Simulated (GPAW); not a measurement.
# Settings that the conductance of a Fe chain with a Cl atom on top of one atom needs, part 3 of 6

Wanted: a convergence study of zero-bias transport through a Fe chain with a Cl atom on top of one atom, with run times.

GPAW 26.7.0; GPAW LCAO, PAW setups; Landauer transmission from Green's functions with principal layers (ASE), zero bias.

So far, conductance (G₀): step 2 (the reference run) 1.96; step 3 (width of the vacuum box) 1.93; step 4 (width of the vacuum box, box 6 Å) 1.59; step 5 (varying the width of the vacuum box, box 7.5 × 7.5 Å) 1.95; step 7 (width of the vacuum box, box 13 × 13 Å) 1.96.

**9. Periods in a principal layer**

A principal layer must be long enough that orbitals couple only to the neighbouring layers.

This step: GPAW LCAO, PAW setups; Landauer transmission from Green's functions with principal layers (ASE), zero bias (GPAW 26.7.0).

File run.py:

```python
import json
import numpy as np
from ase import Atoms
from ase.transport.calculators import TransportCalculator
from gpaw import GPAW, FermiDirac
from gpaw.lcao.tools import get_lcao_hamiltonian
from scipy.linalg import eigh

# The junction with lead layers at both ends, along the third cell vector
device = Atoms(
    ['Fe', 'Fe', 'Fe', 'Fe', 'Fe', 'Fe', 'Cl', 'Fe', 'Fe', 'Fe', 'Fe', 'Fe'],
    positions=[
        [4.50000, 4.50000, 1.13000],
        [4.50000, 4.50000, 3.39000],
        [4.50000, 4.50000, 5.65000],
        [4.50000, 4.50000, 7.91000],
        [4.50000, 4.50000, 10.17000],
        [4.50000, 4.50000, 12.43000],
        [6.38030, 4.50000, 12.43000],
        [4.50000, 4.50000, 14.69000],
        [4.50000, 4.50000, 16.95000],
        [4.50000, 4.50000, 19.21000],
        [4.50000, 4.50000, 21.47000],
        [4.50000, 4.50000, 23.73000]],
    cell=[[9.0, 0.0, 0.0], [0.0, 9.0, 0.0], [0.0, 0.0, 24.86]],
    pbc=True,
    magmoms=[3.0, 3.0, 3.0, 3.0, 3.0, 3.0, 0.0, 3.0, 3.0, 3.0, 3.0, 3.0])

# One principal layer of the lead: the first 1 atoms of the device
lead = Atoms(
    ['Fe'],
    positions=[
        [4.50000, 4.50000, 1.13000]],
    cell=[[9.0, 0.0, 0.0], [0.0, 9.0, 0.0], [0.0, 0.0, 2.26]],
    pbc=True,
    magmoms=[3.0])

settings = dict(mode='lcao', basis='szp(dzp)', xc='LDA', h=0.18,
                occupations=FermiDirac(0.1), maxiter=250,
                mixer=dict(beta=0.05, nmaxold=8, weight=100.0),
                convergence=dict(density=0.0001))
energies = np.arange(-2, 2 + 1e-9, 0.05)
eta = 0.0001
n1, n2 = 1, 1
# k and -k transmit alike, so half of the mesh across the current serves
mesh = [(i, j) for i in range(n1) for j in range(n2) if (i, j) <= (-i % n1, -j % n2)]
weights = np.array([1 if (i, j) == (-i % n1, -j % n2) else 2 for i, j in mesh]) / (n1 * n2)

# [... helper functions left out ...]
fermi_lead = ground_state(lead, (1, 1, 49), 'lead.txt')
fermi_device = ground_state(device, (1, 1, 3), 'device.txt')
# [... loop over the mesh left out, but for ...]
        # Shift the lead onto the potential of the device's first layer
        shift = ((H[:, 0, 0] - H0[:, 0, 0]) / S0[0, 0]).real.mean()
# [...]
kT = 8.617333e-5 * 200
bias = [0.1, 0.2, 0.5, 1.0, 1.5, 2.0]
# [... integrals and printing left out ...]
```

Launch:

```bash
> OMP_NUM_THREADS=1 OPENBLAS_NUM_THREADS=2 python run.py
```

What it wrote:

```text
basis functions: device 108, principal layer 9
Fermi level: lead -0.5265 eV, device -0.5294 eV; lead shifted by 0.0145 eV
largest coupling past the next layer 5.16e-01 eV, largest misfit of the first layer 0.021 eV
  E-E_F (eV)   T up        T down      [channel counts left out]
    -2.000    1.8913e+00  9.9551e-01
    -1.950    2.8031e+00  9.8640e-01
    -1.900    2.8708e+00  9.7299e-01
    -1.850    2.8520e+00  9.5689e-01
    -1.800    2.8344e+00  9.3984e-01
    -1.750    2.8186e+00  9.2349e-01
    -1.700    2.7985e+00  9.0931e-01
    -1.650    2.7684e+00  8.9845e-01
    -1.600    2.7271e+00  8.9176e-01
    -1.550    2.6816e+00  8.8979e-01
    -1.500    2.6331e+00  8.9282e-01
    -1.450    2.5050e+00  9.0082e-01
    -1.400    2.3114e+00  9.1348e-01
    -1.350    2.2414e+00  9.3012e-01
    -1.300    2.2539e+00  9.4964e-01
    -1.250    2.2898e+00  9.7032e-01
[...]
1.650    8.2793e-01  2.8253e+00
     1.700    8.3151e-01  2.7836e+00
     1.750    8.3668e-01  2.7358e+00
     1.800    8.4340e-01  2.6788e+00
     1.850    8.5159e-01  2.6107e+00
     1.900    8.6117e-01  2.5265e+00
     1.950    8.7202e-01  2.4128e+00
     2.000    8.8399e-01  2.2387e+00
conductance at 200 K: 1.8543 G0 a cell; thermopower -0.7383 uV/K
current from the zero-bias T(E) at 0.1 V: 14.365 uA
current from the zero-bias T(E) at 0.2 V: 28.76 uA
current from the zero-bias T(E) at 0.5 V: 73.599 uA
current from the zero-bias T(E) at 1.0 V: 156.06 uA
current from the zero-bias T(E) at 1.5 V: 232.44 uA
current from the zero-bias T(E) at 2.0 V: 299.44 uA
```

Elapsed: 87 s, on 2 threads of Intel Xeon Platinum 8559C (Emerald Rapids), shared host; peak memory 1.4 GiB.

This step gave:

```yaml
conductance: 1.854 G₀
largest_coupling_past_the_next_principal_layer: 0.5159 eV
largest_misfit_of_the_first_principal_layer: 0.02136 eV
shift_that_aligns_the_lead: 0.01451 eV
basis_functions_of_a_principal_layer: 9
transmission_at_the_fermi_level_spin_up: 0.6031
transmission_at_the_fermi_level_spin_down: 3.108
```

Each spin. The transmission, zone mean by energy, zero at the Fermi level:

```
energy (eV)  T, spin up  T, spin down
     -2.000        1.89         0.996
     -1.900        2.87         0.973
     -1.800        2.83         0.940
     -1.600        2.73         0.892
     -1.400        2.31         0.913
     -1.200        2.32         0.989
     -1.000        2.11          1.07
     -0.800       0.695          2.28
     -0.600       0.670          2.59
     -0.400       0.646          2.77
     -0.200       0.635          2.93
      0.000       0.603          3.11
      0.200       0.214          4.09
      0.400       0.924          4.37
      0.500       0.975          4.54
      0.550       0.979          4.39
      0.600       0.978          3.91
      0.800       0.954          2.94
      1.000       0.910          2.95
      1.200       0.865          2.95
      1.400       0.834          2.93
      1.600       0.826          2.86
      1.800       0.843          2.68
      2.000       0.884          2.24
```

Not self-consistent under bias; the bias window is split evenly. The current through one cell, from the zero-bias transmission by bias:

```
bias (V)  current through one cell, from the zero-bias transmission (μA)
   0.100                                                            14.4
   0.200                                                            28.8
   0.500                                                            73.6
   1.000                                                             156
   1.500                                                             232
   2.000                                                             299
```

The conductance, 1.85 G₀, lies 5.5 % below that of the base run. Couplings past the next layer reach 0.52 eV, too large to drop without error; the matrix elements of the cell's first layer differ from the bulk lead's by up to 0.021 eV. That layer keeps its own values in the calculation, and only beyond it is the lead taken as perfect.

**10. Periods in a principal layer**

Edit run.py of step 9 so:

```diff
@@ -28,10 +28,11 @@
 
-# One principal layer of the lead: the first 1 atoms of the device
+# One principal layer of the lead: the first 2 atoms of the device
 lead = Atoms(
-    ['Fe'],
+    ['Fe', 'Fe'],
     positions=[
-        [4.50000, 4.50000, 1.13000]],
-    cell=[[9.0, 0.0, 0.0], [0.0, 9.0, 0.0], [0.0, 0.0, 2.26]],
+        [4.50000, 4.50000, 1.13000],
+        [4.50000, 4.50000, 3.39000]],
+    cell=[[9.0, 0.0, 0.0], [0.0, 9.0, 0.0], [0.0, 0.0, 4.52]],
     pbc=True,
-    magmoms=[3.0])
+    magmoms=[3.0, 3.0])
 
@@ -49,3 +50,3 @@
 # [... helper functions left out ...]
-fermi_lead = ground_state(lead, (1, 1, 49), 'lead.txt')
+fermi_lead = ground_state(lead, (1, 1, 25), 'lead.txt')
 fermi_device = ground_state(device, (1, 1, 3), 'device.txt')
```

What it wrote:

```text
basis functions: device 108, principal layer 18
Fermi level: lead -0.5423 eV, device -0.5294 eV; lead shifted by 0.0020 eV
largest coupling past the next layer 1.19e-02 eV, largest misfit of the first layer 0.009 eV
  E-E_F (eV)   T up        T down      channels up  channels down
    -2.000    1.9151e+00  9.9583e-01    4.0000    1.0000
    -1.950    2.8576e+00  9.9638e-01    4.0000    1.0000
    -1.900    2.9318e+00  9.9691e-01    4.0000    1.0000
    -1.850    2.9175e+00  9.9741e-01    4.0000    1.0000
    -1.800    2.8960e+00  9.9787e-01    4.0000    1.0000
    -1.750    2.8695e+00  9.9828e-01    4.0000    1.0000
    -1.700    2.8370e+00  9.9863e-01    4.0000    1.0000
    -1.650    2.7987e+00  9.9891e-01    4.0000    1.0000
    -1.600    2.7564e+00  9.9911e-01    4.0000    1.0000
    -1.550    2.7124e+00  9.9920e-01    4.0000    1.0000
    -1.500    2.6678e+00  9.9915e-01    4.0000    1.0000
    -1.450    2.6213e+00  9.9893e-01    4.0000    1.0000
    -1.400    2.5665e+00  9.9850e-01    4.0000    1.0000
    -1.350    2.4871e+00  9.9782e-01    4.0000    1.0000
    -1.300    2.3357e+00  9.9688e-01    4.0000    1.0000
    -1.250    2.2121e+00  9.9577e-01    3.0000    1.0000
[...]
1.650    9.9459e-01  2.8600e+00    1.0000    3.0000
     1.700    9.9453e-01  2.8265e+00    1.0000    3.0000
     1.750    9.9448e-01  2.7819e+00    1.0000    3.0000
     1.800    9.9447e-01  2.7230e+00    1.0000    3.0000
     1.850    9.9447e-01  2.6449e+00    1.0000    3.0000
     1.900    9.9450e-01  2.5410e+00    1.0000    3.0000
     1.950    9.9454e-01  2.4015e+00    1.0000    3.0000
     2.000    9.9460e-01  2.2105e+00    1.0000    3.0000
conductance at 200 K: 1.9581 G0 a cell; thermopower 0.5309 uV/K
current from the zero-bias T(E) at 0.1 V: 15.153 uA
current from the zero-bias T(E) at 0.2 V: 30.26 uA
current from the zero-bias T(E) at 0.5 V: 76.813 uA
current from the zero-bias T(E) at 1.0 V: 160.11 uA
current from the zero-bias T(E) at 1.5 V: 237.55 uA
current from the zero-bias T(E) at 2.0 V: 306.75 uA
```

Wall time 97 s (2 threads); peak memory 1.5 GiB.

Numbers from this step:

```yaml
conductance: 1.958 G₀
largest_coupling_past_the_next_principal_layer: 0.01190 eV
largest_misfit_of_the_first_principal_layer: 0.009387 eV
shift_that_aligns_the_lead: 0.001961 eV
basis_functions_of_a_principal_layer: 18
transmission_at_the_fermi_level_spin_up: 0.7050
transmission_at_the_fermi_level_spin_down: 3.220
```

Each spin. Table of transmission, zone mean by energy, zero at the Fermi level:

```
energy (eV)  T, spin up  T, spin down
     -2.000        1.92         0.996
     -1.900        2.93         0.997
     -1.800        2.90         0.998
     -1.600        2.76         0.999
     -1.400        2.57         0.998
     -1.200        2.30         0.995
     -1.000        2.18          1.15
     -0.800       0.830          2.31
     -0.600       0.859          2.54
     -0.400       0.854          2.79
     -0.200       0.820          3.03
      0.000       0.705          3.22
      0.200       0.150          4.06
      0.400       0.791          4.37
      0.450       0.897          4.42
      0.600       0.986          3.80
      0.800       0.999          2.97
      1.000       0.999          2.96
      1.200       0.997          2.95
      1.400       0.995          2.94
      1.600       0.995          2.89
      1.800       0.994          2.72
      2.000       0.995          2.21
```

Crossings of the lead's bands, unfolded to its shortest repeat. Table of open channels, zone mean by energy, zero at the Fermi level:

```
energy (eV)  channels, spin up  channels, spin down
      -2.00                  4                    1
      -1.90                  4                    1
      -1.80                  4                    1
      -1.70                  4                    1
      -1.55                  4                    1
      -1.45                  4                    1
      -1.35                  4                    1
      -1.25                  3                    1
      -1.15                  3                    1
      -1.05                  3                    2
      -0.90                  1                    4
      -0.80                  1                    4
      -0.70                  1                    4
      -0.60                  1                    4
      -0.50                  1                    4
      -0.40                  1                    4
      -0.25                  1                    4
      -0.15                  1                    4
      -0.05                  1                    4
       0.00                  1                    4
       0.05                  1                    4
       0.15                  1                    6
       0.25                  1                    6
       0.40                  1                    6
       0.50                  1                    6
       0.60                  1                    6
       0.70                  1                    4
       0.80                  1                    4
       0.90                  1                    4
       1.05                  1                    3
       1.15                  1                    3
       1.25                  1                    3
       1.35                  1                    3
       1.45                  1                    3
       1.55                  1                    3
       1.70                  1                    3
       1.80                  1                    3
       1.90                  1                    3
       2.00                  1                    3
```

Not self-consistent under bias; the bias window is split evenly. The current through one cell, from the zero-bias transmission by bias:

```
bias (V)  current through one cell, from the zero-bias transmission (μA)
   0.100                                                            15.2
   0.200                                                            30.3
   0.500                                                            76.8
   1.000                                                             160
   1.500                                                             238
   2.000                                                             307
```

The conductance equals that of the base run to 0.2 %. Couplings past the next layer reach 0.012 eV, too large to drop without error; the matrix elements of the cell's first layer differ from the bulk lead's by up to 0.0094 eV. That layer keeps its own values in the calculation, and only beyond it is the lead taken as perfect.

**11. Varying the periods in a principal layer**

Edit run.py of step 10 so:

```diff
@@ -28,11 +28,13 @@
 
-# One principal layer of the lead: the first 2 atoms of the device
+# One principal layer of the lead: the first 4 atoms of the device
 lead = Atoms(
-    ['Fe', 'Fe'],
+    ['Fe', 'Fe', 'Fe', 'Fe'],
     positions=[
         [4.50000, 4.50000, 1.13000],
-        [4.50000, 4.50000, 3.39000]],
-    cell=[[9.0, 0.0, 0.0], [0.0, 9.0, 0.0], [0.0, 0.0, 4.52]],
+        [4.50000, 4.50000, 3.39000],
+        [4.50000, 4.50000, 5.65000],
+        [4.50000, 4.50000, 7.91000]],
+    cell=[[9.0, 0.0, 0.0], [0.0, 9.0, 0.0], [0.0, 0.0, 9.04]],
     pbc=True,
-    magmoms=[3.0, 3.0])
+    magmoms=[3.0, 3.0, 3.0, 3.0])
 
@@ -50,3 +52,3 @@
 # [... helper functions left out ...]
-fermi_lead = ground_state(lead, (1, 1, 25), 'lead.txt')
+fermi_lead = ground_state(lead, (1, 1, 13), 'lead.txt')
 fermi_device = ground_state(device, (1, 1, 3), 'device.txt')
```

What it wrote:

```text
basis functions: device 108, principal layer 36
Fermi level: lead -0.5298 eV, device -0.5294 eV; lead shifted by 0.0121 eV
largest coupling past the next layer 1.90e-15 eV, largest misfit of the first layer 0.037 eV
  E-E_F (eV)   T up        T down      channels up  channels down
    -2.000    1.9203e+00  9.9666e-01    4.0000    1.0000
    -1.950    2.8569e+00  9.9690e-01    4.0000    1.0000
    -1.900    2.9330e+00  9.9717e-01    4.0000    1.0000
[...]
1.950    9.9484e-01  2.4222e+00    1.0000    3.0000
     2.000    9.9483e-01  2.2063e+00    1.0000    3.0000
conductance at 200 K: 1.9607 G0 a cell; thermopower 0.49 uV/K
current from the zero-bias T(E) at 0.1 V: 15.173 uA
current from the zero-bias T(E) at 0.2 V: 30.287 uA
current from the zero-bias T(E) at 0.5 V: 76.829 uA
current from the zero-bias T(E) at 1.0 V: 160.2 uA
current from the zero-bias T(E) at 1.5 V: 237.61 uA
current from the zero-bias T(E) at 2.0 V: 306.66 uA
```

It took 93 s on 2 threads; peak memory 1.6 GiB.

Each spin. Transmission, zone mean against energy, zero at the Fermi level:

```
energy (eV)  T, spin up  T, spin down
      -2.00        1.92         0.997
      -1.90        2.93         0.997
      -1.80        2.89         0.998
      -1.70        2.86         0.998
      -1.55        2.72         0.999
      -1.45        2.66         0.999
      -1.35        2.47         0.999
      -1.25        2.22         0.997
      -1.15        2.32         0.997
      -1.05        2.24          1.17
      -0.90       0.711          2.13
      -0.80       0.830          2.30
      -0.70       0.852          2.44
      -0.60       0.859          2.57
      -0.50       0.860          2.68
      -0.40       0.855          2.79
      -0.25       0.834          2.96
      -0.15       0.805          3.08
      -0.05       0.752          3.18
       0.00       0.708          3.22
       0.05       0.642          3.25
       0.15       0.380          3.80
       0.25      3.5e-5          4.16
       0.40       0.789          4.36
       0.50       0.946          4.41
       0.60       0.985          3.79
       0.70       0.996          3.00
       0.80       0.999          2.97
       0.90       0.999          2.96
       1.05       0.999          2.96
       1.15       0.998          2.96
       1.25       0.997          2.95
       1.35       0.996          2.94
       1.45       0.996          2.93
       1.55       0.995          2.90
       1.70       0.995          2.82
       1.80       0.995          2.72
       1.90       0.995          2.56
       2.00       0.995          2.21
```

The conductance equals that of the base run to 0.2 %. Couplings past the next layer reach 1.9e-15 eV, small enough to drop; the matrix elements of the cell's first layer differ from the bulk lead's by up to 0.037 eV. That layer keeps its own values in the calculation, and only beyond it is the lead taken as perfect.

**12. Convergence in the periods in a principal layer**

The runs and the base run on one axis.

This step: convergence of the conductance (GPAW 26.7.0).

Conductance against periods in a principal layer:

```
periods in a principal layer  conductance (G₀)
                        1.00              1.85
                        2.00              1.96
                        3.00              1.96
                        4.00              1.96
```

(Continued in part 4 of 6.)

[Logs are printed without paths, hosts, clocks, repeated set-up lines and the standing remarks that a program may print on its own settings, such as how far it seeks lower states.]

[Hosts, paths, dates, database ids (printed as entryN), source tags and the programs' standing remarks are cut or masked in the printed files.]
